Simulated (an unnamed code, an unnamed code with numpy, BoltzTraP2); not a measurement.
## LiTlF2 (invented, CuAu-ordered zincblende type): |S| of holes against n = N_ionised, fitted and tested on a withheld row

System: LiTlF2 (invented, CuAu-ordered zincblende type), 1 Li, 1 Tl and 2 F in the cell, space group P-4m2. Cell as run: a = 3.409, b = 3.409, c = 5.652 Å, angles 90.0, 90.0, 90.0°, 4 atoms. From the study “LiTlF2 (invented, CuAu-ordered zincblende type): polar coupling, polarons and model mobilities”.

Method: DFT PBEsol, scalar-relativistic, plane waves, PAW (unnamed code). Settings shared by all rows: cutoff 420 eV. The relaxation-time mobilities include in-scattering, computed again from the inputs after a first pass without it. The continuum model cannot tell whether a carrier traps itself on a few atoms, as holes do in many halides and oxides. Two models stand side by side: the polaron model dresses the carrier and counts polar modes alone, while the relaxation-time model keeps the bare mass and adds acoustic and impurity scattering, so their mobilities need not agree. Hellwarth's formula also reads low where kT is well under the phonon energy, by about 3kT/2ħω. These are closed-form models on parabolic, isotropic bands, good for trends.

Parabolic valleys; elastic rates added, polar scattering with in-scattering (Rode's ladder).

Results; the value marked ? is withheld:

| n = N_ionised (cm⁻³) | \|S\| of holes (μV/K) |
| --- | --- |
| 1.000e15 | ? |
| 1.000e16 | 811 |
| 1.000e17 | 615 |
| 1.000e18 | 425 |
| 1.000e19 | 244 |
| 1.000e20 | 100 |

Q: Fit the rows given and predict the |S| of holes at n = N_ionised = 1.000e15 cm⁻³.

**Law.** For a non-degenerate semiconductor the Seebeck coefficient moves by (k/e) ln 10 = 198 μV/K for each decade of carriers, a straight line in log10 n. Only rows with |S| over 200 μV/K (a picked bound, near the onset of degeneracy) and past any maximum of |S| are used. In symbols, S = c0 + c1 log10 n, with |S| of holes in μV/K.

**Fit.** Least squares on 4 rows: the means are 17.5 for log10 n and 523.75 for the value; the sums about the means are Sxx = 5 and Sxy = -945.5. So c1 = Sxy/Sxx = -189.1 and c0 = 523.75 − c1 × 17.5 = 3833.

| n = N_ionised (cm⁻³) | log10 n | computed | fit | computed − fit |
| --- | --- | --- | --- | --- |
| 1.000e16 | 16 | 811 | 807.4 | 3.6 |
| 1.000e17 | 17 | 615 | 618.3 | -3.3 |
| 1.000e18 | 18 | 425 | 429.2 | -4.2 |
| 1.000e19 | 19 | 244 | 240.1 | 3.9 |

The slope is -189 μV/K a decade, 95 % of the non-degenerate 198.

**Prediction.** At n = N_ionised = 1.000e15 cm⁻³, log10 n = 15, so the law predicts 996.5 μV/K. The computed value is 1009 μV/K, 12.5 above the prediction (1.3 % of it). The row lies beyond the fitted rows, so this is an extrapolation. The miss is 3.3 times the rms residual of the fit, 3.8.

Wall times in the study that this comes from, which may hold more runs than are used here (PBEsol, LiTlF2, 4 atoms), all on 2 threads of Intel Xeon Platinum 8375C at 2.90GHz (Ice Lake), shared host:

| program | run | k-mesh | cutoff | dense mesh | runs | wall time |
| --- | --- | --- | --- | --- | --- | --- |
| unnamed code | SCF | 6×6×4 | 420 eV | – | 1 | 3.1 s |
| unnamed code | cell relaxation | 6×6×4 | 420 eV | – | 1 | 23 s |
| unnamed code | cell relaxation | 8×8×6 | 420 eV | – | 2 | 16 to 33 s each |
| unnamed code | SCF, dense-mesh levels and bands, from a saved state | 8×8×6 | 420 eV | 18×18×10 | 1 | 19 s |
| unnamed code | SCF and states at listed k-points, from a saved state | 8×8×6 | 420 eV | – | 1 | 7.7 s |
| BoltzTraP2 | BoltzTraP2 interpolation and integration | – | – | 18×18×10 | 1 | 6 s |
| unnamed code | relaxation of atoms and states at listed k-points | 6×6×4 | 420 eV | – | 6 | 7.3 to 12 s each |
| unnamed code | DFPT phonons | 8×8×6 | 420 eV | – | 1 | 1.8 min |

[Hosts, paths, dates, database ids (printed as entryN), source tags and the programs' standing remarks are cut or masked in the printed files.]
